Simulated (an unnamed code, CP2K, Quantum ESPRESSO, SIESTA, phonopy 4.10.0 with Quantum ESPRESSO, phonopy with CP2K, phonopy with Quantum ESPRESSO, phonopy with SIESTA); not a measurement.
# InH (Pm-3m): phonons from several programs

Aim: the phonons of InH (Pm-3m) from the forces of several programs and bases.

Method: DFT LDA, scalar-relativistic, plane waves, PseudoDojo norm-conserving pseudopotentials (first level), in Quantum ESPRESSO 7.5.

The structure was built from a prototype and need not be the compound's stable phase.

## (1) The starting structure

It takes space group Pm-3m (No. 221, cubic). Conventional cell: a = 3.242 Å, b = 3.242 Å, c = 3.242 Å, α = 90.00°, β = 90.00°, γ = 90.00°. Nearest to In lie 8 H at 2.81 Å. Nearest to H lie 8 In at 2.81 Å. Farther neighbours are not listed.

Structure file:

```cif
data_structure
_symmetry_space_group_name_H-M 'Pm-3m'
_symmetry_Int_Tables_number 221
_cell_length_a 3.2424
_cell_length_b 3.2424
_cell_length_c 3.2424
_cell_angle_alpha 90.000
_cell_angle_beta 90.000
_cell_angle_gamma 90.000
_cell_volume 34.09
loop_
_atom_site_label
_atom_site_type_symbol
_atom_site_symmetry_multiplicity
_atom_site_Wyckoff_symbol
_atom_site_fract_x
_atom_site_fract_y
_atom_site_fract_z
_atom_site_occupancy
In1 In 1 a 0.00000 0.00000 0.00000 1
H1 H 1 b 0.50000 0.50000 0.50000 1
```

## (2) A first look

A cheap run with smearing and empty bands tells whether the crystal has a gap, which sets the smearing width and the k meshes later on.

This step: DFT LDA, scalar-relativistic, plane waves, PAW; PAW set soft_1 (unnamed code).

input.yaml

```yaml
crystal:
  lattice:
    - [3.2424, 0.0, 0.0]
    - [0.0, 3.2424, 0.0]
    - [0.0, 0.0, 3.2424]
  atoms:
    - { symbol: In, position: [0.0, 0.0, 0.0] }
    - { symbol: H, position: [0.5, 0.5, 0.5] }
kpoints:
  mp_grid: { grid: [6, 6, 6] }
hamiltonian:
  xc: lda
  pseudopotentials: { kind: paw, paw: { folder: soft_1 }, xc_functional: pbe }
scf:
  occupations: { method: gaussian, width: 0.1 }
output:
  forces: true
  stress: true
  eigenvalues: true
```

The run is started by

```
$ dft run input.yaml --threads 4 --pin off --max-ram 9216MiB --backend cpu --events-out ev --progress --plain --runs-dir out
```

Numbers of over 12 decimals in the logs are rounded to 6 here.

Log:

```text
Engine: dft, x86_64-unknown-linux-gnu
Pseudopotentials: kind: paw
Pseudopotential: In, paw, valence charge 13, recommended cutoff 420 eV (normal), soft_1/In.paw
Pseudopotential: H, paw, valence charge 1, recommended cutoff 420 eV (normal), soft_1/H.paw
Functional definition: SPW92
  exchange = slater_x
  correlation = pw_c
Crystal: 2 atoms, lattice volume = 34.088 Å³
Basis set: ecut = 420 eV, 691 PW (Γ)
Bands: 11, of which v1, the nominal top of the filled ones, is band 7 counted from 1 (6 counted from 0)
Symmetry: 48 space group operations
Space group: Pm-3m (ITA 221), of the structure as read, at distance tolerance 3.2e-5 Å
k-points: 20 of 216
Non-local potential: In, projectors of the file, l = 0: 2, l = 1: 2, l = 2: 2, l = 3: 1
Non-local potential: H, projectors of the file, l = 0: 2, l = 1: 1
PAW form: soft (Blöchl's): semilocal exchange-correlation on the pseudo side does not see the compensation charge
[...]
E_ewald      = -1117.346821
  E_core_change = 0.284535  (= ΣΔE_core)
  E_smearing   = -0.005611  (= −TS)
  E_closure    = -0.000000  (closes the sum)
  Σ components = -5471.716758   (vs F -5471.716758, Δ=0.00e0)
--- Forces (eV/Å), atoms counted from 1 ---
  atom   1  In     0.00000000    -0.00000000    -0.00000000
  atom   2  H      0.00000000    -0.00000000    -0.00000000
  max |Σ_I F_I| component: 1.31e-30 eV/Å
--- Stress (GPa, compression-positive) ---
       -6.366442       0.000000       0.000000
        0.000000      -6.366442       0.000000
        0.000000       0.000000      -6.366442
  P = ⅓ Tr σ = -6.3664 GPa (-63.664 kbar)
--- Band table (eV; the first three rows and the last of 20) ---
  k-point 0: bands = [... 3 lower, -7.0742, -7.0742, -1.9509, 9.2289, 12.9041, 12.9041, 12.9041, 16.3472]
  k-point 1: bands = [... 3 lower, -7.1058, -7.0714, -1.5353, 7.7617, 11.9070, 13.3573, 13.3573, 16.6356]
  k-point 2: bands = [... 3 lower, -7.1682, -7.0660, -0.2729, 4.6942, 11.8011, 14.5768, 14.5768, 17.5148]
  k-point 19: bands = [... 3 lower, -6.9387, -6.9387, 6.1352, 7.9860, 8.7560, 8.7560, 8.7560, 12.9029]
[key lines of the parts left out:]
SCF converged after 7 iterations
Free energy (F): -5471.716758 eV
Fermi energy:    7.325928 eV
```

Elapsed: 1.5 s, on 4 threads of AMD EPYC 7B13 (Zen 3), shared host; peak memory 0.32 GiB.

Worked out from the results:

```
pressure          : -6.366 GPa
volume per atom   : 17.04 Å³
gap on the k-mesh : 0 eV
```

No gap opens on this mesh, so smearing is kept; the start stands at -6.4 GPa.

## (3) Relaxing the cell, Quantum ESPRESSO LDA

A level has its own equilibrium cell, which is sought here; levels that aren't relaxed below take the first one's cell. Plane waves with PseudoDojo NC potentials: the basis doesn't move with the atoms and converges with the cutoff.

This step: DFT LDA, scalar-relativistic, plane waves, PseudoDojo norm-conserving pseudopotentials (Quantum ESPRESSO 7.5).

relax.py

```python
import os
import numpy as np
from ase.io import read, write
from ase.calculators.espresso import Espresso, EspressoProfile
from ase.constraints import FixSymmetry
from ase.optimize import BFGS
from ase.filters import FrechetCellFilter

def calculator(label):
    return Espresso(profile=EspressoProfile(command='mpirun -n 4 pw.x -nk 4', pseudo_dir=os.path.abspath('pseudo')), directory=label,
                    pseudopotentials={'In': 'In.upf', 'H': 'H.upf'}, kpts=(14, 14, 14),
                    input_data=dict(ecutwfc=77.0, ecutrho=308.0, occupations='smearing', smearing='fd', degauss=0.00735, conv_thr=1e-10,
                                    mixing_beta=0.7, electron_maxstep=200, tprnfor=True, tstress=True))

atoms = read('POSCAR')
atoms.set_constraint(FixSymmetry(atoms, symprec=1e-3))
atoms.calc = calculator('relax')
opt = BFGS(FrechetCellFilter(atoms), trajectory='relax.traj')
if not opt.run(fmax=0.002, steps=80):
    raise RuntimeError('relaxation not converged')
print('cell', atoms.cell.cellpar().round(4), 'volume per atom', round(atoms.get_volume() / len(atoms), 4))
```

POSCAR

```
In H 
 1.0000000000000000
     3.2423999999999999    0.0000000000000000    0.0000000000000000
     0.0000000000000000    3.2423999999999999    0.0000000000000000
     0.0000000000000000    0.0000000000000000    3.2423999999999999
 In  H  
   1   1
Direct
  0.0000000000000000  0.0000000000000000  0.0000000000000000
  0.5000000000000000  0.5000000000000000  0.5000000000000000
```

The run is started by

```
$ python relax.py
```

Log:

```text
[clock times left out]
Step          Energy          fmax
BFGS:    0    -1817.216195        0.600578
BFGS:    1    -1817.231220        0.568968
BFGS:    2    -1817.315792        0.310872
BFGS:    3    -1817.333748        0.077803
BFGS:    4    -1817.335113        0.007916
BFGS:    5    -1817.335121        0.000248
cell [ 3.0527  3.0527  3.0527 90.     90.     90.    ] volume per atom 14.2234
```

Step by step:

```
step  energy less that of the first step (eV)  volume (Å³)
   1                                   0.0000        34.09
   2                                  -0.0150        33.65
   3                                  -0.0996        26.69
   4                                  -0.1176        28.97
   5                                  -0.1189        28.50
   6                                  -0.1189        28.45
```

```
conventional cell, symmetrised  before  after   change
                         a (Å)   3.242  3.053   -5.9 %
                         b (Å)   3.242  3.053   -5.9 %
                         c (Å)   3.242  3.053   -5.9 %
              volume (Å³/atom)   17.04  14.22  -16.5 %
```

Final coordinates:

```
In H
1.0
     3.05265    0.00000    0.00000
     0.00000    3.05265    0.00000
     0.00000    0.00000    3.05265
In H
1 1
Direct
  0.00000 0.00000 0.00000
  0.50000 0.50000 0.50000
```

Worked out from the results:

- volume per atom: 14.22 Å³

The cutoff is raised for this step, since the stress converges more slowly than the forces and a low one would shrink the cell.

## (4) Displaced cells, Quantum ESPRESSO LDA (own cell)

Moving one atom of a 2×2×2 supercell by 0.02 Å and reading all forces gives a row of force constants; symmetry keeps the number of cells small.

forces.py

```python
import os
import numpy as np
from ase.io import read, write
from ase.calculators.espresso import Espresso, EspressoProfile
from glob import glob

def calculator(label):
    return Espresso(profile=EspressoProfile(command='mpirun -n 4 pw.x -nk 4', pseudo_dir=os.path.abspath('pseudo')), directory=label,
                    pseudopotentials={'In': 'In.upf', 'H': 'H.upf'}, kpts=(6, 6, 6),
                    input_data=dict(ecutwfc=62.0, ecutrho=248.0, occupations='smearing', smearing='fd', degauss=0.00735, conv_thr=1e-10,
                                    mixing_beta=0.7, electron_maxstep=200, tprnfor=True, tstress=False))

forces = []
for name in sorted(glob('POSCAR-*')):
    atoms = read(name, format='vasp')
    atoms.calc = calculator(name.replace('POSCAR', 'disp'))
    forces.append(atoms.get_forces())
    print(name, 'energy', round(atoms.get_potential_energy(), 6), 'eV  largest force', round(float(abs(forces[-1]).max()), 5), 'eV/A', flush=True)
np.save('forces.npy', np.array(forces))
```

POSCAR

```
In H 
 1.0000000000000000
     3.0526528000000002    0.0000000000000000    0.0000000000000000
     0.0000000000000000    3.0526528000000002    0.0000000000000000
     0.0000000000000000    0.0000000000000000    3.0526528000000002
 In  H  
   1   1
Direct
  0.0000000000000000  0.0000000000000000  0.0000000000000000
  0.5000000000000000  0.5000000000000000  0.5000000000000000
```

displace.py

```python
import phonopy
from phonopy.interface.calculator import read_crystal_structure, write_supercells_with_displacements

cell, info = read_crystal_structure('POSCAR', interface_mode='vasp')
ph = phonopy.Phonopy(cell, supercell_matrix=[2, 2, 2], primitive_matrix='P')
ph.generate_displacements(distance=0.02)
write_supercells_with_displacements('vasp', ph.supercell, ph.supercells_with_displacements)
ph.save('phonopy_disp.yaml')
print(len(ph.supercells_with_displacements), 'displaced supercells of', len(ph.supercell), 'atoms')
```

The run is started by

```
$ python displace.py
$ python forces.py
```

Log:

```text
POSCAR-001 energy -14538.653963 eV  largest force 0.07643 eV/A
POSCAR-002 energy -14538.654464 eV  largest force 0.00686 eV/A
```

The largest force components lie between 0.0069 and 0.076 eV/Å.

## (5) From forces to phonons, Quantum ESPRESSO LDA (own cell)

Forces over shifts give the constants, symmetry fills in the rest, and the drift of the forces is removed so that the acoustic modes vanish at Γ. Only wavevectors that fit the supercell are exact.

phonons.py

```python
import numpy as np
import phonopy

ph = phonopy.load('phonopy_disp.yaml', produce_fc=False, is_nac=False)
f = np.load('forces.npy')
ph.forces = f - f.mean(axis=1, keepdims=True)
ph.produce_force_constants()
ph.symmetrize_force_constants()
ph.run_mesh([2, 2, 2], is_gamma_center=True)
for q, w, x in zip(ph.mesh.qpoints, ph.mesh.weights, ph.mesh.frequencies):
    print('q', np.round(q, 4), 'weight', w, 'THz', np.round(x, 3))
ph.run_mesh([15, 15, 15], is_gamma_center=True)
ph.run_thermal_properties(temperatures=[100, 300], cutoff_frequency=0.05)
for t, F, S, C in zip(*ph.thermal_properties.thermal_properties):
    print(f'T {t:.0f} K  F {F:.3f} kJ/mol  S {S:.3f} J/K/mol  Cv {C:.3f} J/K/mol')
```

The run is started by

```
$ python phonons.py
```

Log:

```text
q [0. 0. 0.] weight 1 THz [-15.399 -15.399 -15.399   0.      0.      0.   ]
q [-0.5  0.   0. ] weight 3 THz [-6.317 -5.533 -5.533 -1.968 -1.968  4.161]
q [-0.5 -0.5  0. ] weight 3 THz [-12.848 -12.848  -2.082   3.56    3.56    8.426]
q [-0.5 -0.5 -0.5] weight 1 THz [-8.46  -8.46  -8.46   3.046  3.046  3.046]
T 100 K  F 0.537 kJ/mol  S 19.306 J/K/mol  Cv 17.855 J/K/mol
T 300 K  F -5.826 kJ/mol  S 40.907 J/K/mol  Cv 20.646 J/K/mol
```

Worked out from the results:

* share of modes beyond 3i cm⁻¹ on the dense interpolated mesh: 0.5776
* lowest frequency on the path: -513.7 cm⁻¹
* highest optical zone-centre mode (no LO-TO term): -513.7 cm⁻¹
* lowest optical zone-centre mode: -513.7 cm⁻¹
* lowest mode on the q mesh (acoustic ones at the zone centre apart): -513.7 cm⁻¹

No LO-TO term; unit eigenvectors of the mass-weighted matrix. Modes at Γ, with each element's share of the kinetic energy (negative means imaginary):

```
mode  frequency (cm⁻¹)  symmetry  In %  H %
   1            -513.7       T1u     1   99
   2            -513.7       T1u     1   99
   3            -513.7       T1u     1   99
   4               0.0       T1u    99    1
   5               0.0       T1u    99    1
   6               0.0       T1u    99    1
```

Displacements in mode 2 (-513.7 cm⁻¹), the largest set to 1:
```
In1  0.00  0.00 -0.01
H2   0.00  0.00  1.00
```

Frequencies (cm⁻¹) at each irreducible wavevector; negative means imaginary. Frequencies by wavevector:

```
 q (fractions)  star  mode 1  mode 2  mode 3  mode 4  mode 5  mode 6
         0 0 0     1  -513.7  -513.7  -513.7       0       0       0
      -0.5 0 0     3  -210.7  -184.6  -184.6  -65.66  -65.66   138.8
   -0.5 -0.5 0     3  -428.6  -428.6  -69.45   118.8   118.8   281.1
-0.5 -0.5 -0.5     1  -282.2  -282.2  -282.2   101.6   101.6   101.6
```

Phonopy, no LO-TO term. Phonon branches along the path, in cm⁻¹:

```
    point  branch 1  branch 2  branch 3  branch 4  branch 5  branch 6
        Γ      -514      -514      -514         0         0         0
  halfway      -394      -387      -387       -35       -35       102
        X      -211      -185      -185       -66       -66       139
  halfway      -338      -330       -68        71       130       150
        M      -428      -428       -69       119       119       281
  halfway      -365      -362      -255       -38        83        94
        Γ      -514      -514      -514         0         0         0
  halfway      -307      -307      -304        72        82        82
        R      -282      -282      -282       102       102       102
  halfway      -351      -235      -233        61        64       122
        X      -211      -185      -185       -66       -66       139
jump to R      -282      -282      -282       102       102       102
  halfway      -363      -363       -18        52       111       111
        M      -428      -428       -69       119       119       281
```

The phonon branches as a text plot (rows in cm⁻¹):

```
    265 |             ****                                     **
    231 |            *
    198 |           *     *                                   *
    165 |
    132 |     ************ *                       *******     **
     99 |   **     ****  *****           **********       *****
     66 |  *       *         ***     *****         **       **
     33 |**                    *** ***               **
      0 |**                 *    ***                  *
    -34 |  ***    *          ****                            **
    -67 |     **************                           ***     **
   -100 |
   -133 |         *                                         *
   -166 |        *          *
   -199 |      ***                                    ****
   -232 |      * **                                ***  *  *
   -265 |     *   *                             ***    *  *
   -298 |          *                    *********     *   **
   -332 |    *               *         *         **  *      *
   -365 |    *      *      **         *            **        *
   -398 |   *        *   **  **                               *
   -431 |             ***     **     *                         **
   -464 |  *                   *    *
   -497 |**                     ****
         Γ      X      M          Γ            R        X|R     M
```

Phonopy on the run's constants, 19x19x19 mesh, Gaussian sigma 5.9 cm-1. Phonon density of states against wavenumber; read off at these points; values in 1/cm⁻¹/cell:

```
wavenumber (cm⁻¹)        H       In
           -520.0   4.6e-5        0
           -500.0   6.6e-4   1.0e-5
           -480.0  0.00130   1.0e-5
           -460.0  0.00180   2.0e-5
           -440.0  0.00197   2.0e-5
           -420.0  0.00480   4.0e-5
           -400.0  0.00765   5.0e-5
           -380.0   0.0103   6.8e-5
           -360.0   0.0172   1.2e-4
           -343.1   0.0234   1.4e-4
           -340.0   0.0218   1.3e-4
           -320.0   0.0154   1.2e-4
           -300.0   0.0108   8.0e-5
           -280.0  0.00942   9.8e-5
           -260.0  0.00738   7.9e-5
           -240.0  0.00506   7.0e-5
           -220.0  0.00588   1.1e-4
           -200.0  0.00350   4.7e-5
           -180.0  0.00297   8.0e-5
           -160.0  0.00305   1.7e-4
           -140.0  0.00124   7.1e-5
           -120.0  0.00200   1.5e-4
           -100.0  0.00183   8.4e-4
            -80.0   5.3e-4  0.00149
            -60.0   2.5e-4   0.0105
            -40.0   3.6e-4   0.0127
            -33.5   3.6e-4   0.0133
            -20.0   4.4e-4  0.00785
              0.0   1.7e-4  0.00243
             20.0   1.8e-4  0.00643
             40.0   4.4e-4   0.0112
             60.0  0.00144   0.0148
             80.0   9.1e-4   0.0185
            100.0  0.00111   0.0284
            110.9   9.2e-4   0.0335
            120.0   9.9e-4   0.0282
            140.0  0.00156  0.00486
            160.0  0.00124   4.0e-5
            180.0   9.7e-4   1.0e-5
            200.0  0.00142   7.3e-6
            220.0   9.3e-4        0
            240.0  0.00115        0
            260.0   7.5e-4        0
            280.0   2.0e-4        0
```

The thermal lines of the log leave the imaginary modes out and are not taken as results.

The lowest mode on the 2×2×2 mesh, acoustic ones at Γ apart, is imaginary, 514i cm⁻¹.

## (6) The level's own cell, SIESTA LDA DZ

A level has its own equilibrium cell, which is sought here; levels that aren't relaxed below take the first one's cell. Strictly confined atomic orbitals (DZ) keep the basis small; forces then carry an error of the basis and a ripple from the real-space grid.

This step: DFT LDA, numerical atomic orbitals (DZ), PseudoDojo norm-conserving pseudopotentials converted to PSML (SIESTA 5.4.2).

relax.py

```python
import os
import numpy as np
from ase.io import read, write
from ase.units import Rydberg
from ase.calculators.siesta import Siesta
from ase.calculators.siesta.parameters import Species
from ase.constraints import FixSymmetry
from ase.optimize import BFGS
from ase.filters import FrechetCellFilter

def calculator(label):
    return Siesta(label='siesta', directory=label, command='mpirun -n 4 siesta < PREFIX.fdf > PREFIX.out', xc='PW92', basis_set='DZ',
                  energy_shift=0.01 * Rydberg, mesh_cutoff=800 * Rydberg, spin='non-polarized', pseudo_path=os.path.abspath('pseudo'), symlink_pseudos=True,
                  species=[Species(symbol=e, basis_set='DZ', pseudopotential=e + '.psml') for e in ['In', 'H']],
                  fdf_arguments={'kgrid.MonkhorstPack': ['14 0 0 0.0', '0 14 0 0.0', '0 0 14 0.0'], 'SCF.DM.Tolerance': 1e-6, 'MaxSCFIterations': 200, 'SCF.MustConverge': True,
                                 'ElectronicTemperature': '0.1 eV', 'SCF.Mixer.Weight': 0.2, 'SCF.Mixer.History': 8, 'Diag.ParallelOverK': True,
                                 'Grid.CellSampling': ['0.5 0.5 0.0', '0.5 0.0 0.5', '0.0 0.5 0.5']})

atoms = read('POSCAR')
atoms.set_constraint(FixSymmetry(atoms, symprec=1e-3))
atoms.calc = calculator('relax')
opt = BFGS(FrechetCellFilter(atoms), trajectory='relax.traj')
if not opt.run(fmax=0.002, steps=80):
    raise RuntimeError('relaxation not converged')
print('cell', atoms.cell.cellpar().round(4), 'volume per atom', round(atoms.get_volume() / len(atoms), 4))
```

POSCAR is that of step 4.

The run is started by

```
$ python relax.py
```

Log:

```text
[clock times left out]
Step          Energy          fmax
BFGS:    0    -1816.143569        0.034312
BFGS:    1    -1816.143616        0.030215
BFGS:    2    -1816.143787        0.000549
cell [ 3.0464  3.0464  3.0464 90.     90.     90.    ] volume per atom 14.136
```

Step by step:

```
step  energy less that of the first step (eV)  volume (Å³)
   1                                   0.0000        28.45
   2                                   0.0000        28.43
   3                                  -0.0002        28.27
```

```
conventional cell, symmetrised  before  after  change
                         a (Å)   3.053  3.046  -0.2 %
                         b (Å)   3.053  3.046  -0.2 %
                         c (Å)   3.053  3.046  -0.2 %
              volume (Å³/atom)   14.22  14.14  -0.6 %
```

The relaxed structure:

```
CELL_PARAMETERS angstrom
3.04639 0.00000 0.00000
0.00000 3.04639 0.00000
0.00000 0.00000 3.04639
ATOMIC_POSITIONS crystal
In 0.00000 0.00000 0.00000
H 0.50000 0.50000 0.50000
```

Numbers from this step:

```yaml
volume_per_atom: 14.14 Å³
```

Its volume is 0.6 % below that of the first level.

(Continued in part 2 of 3.)

[Host names and launcher messages were left out of these logs when they were recorded.]

[Logs are printed without paths, hosts, clocks, repeated set-up lines and the standing remarks that a program may print on its own settings, such as how far it seeks lower states.]

[Hosts, paths, dates, database ids (printed as entryN), source tags and the programs' standing remarks are cut or masked in the printed files.]
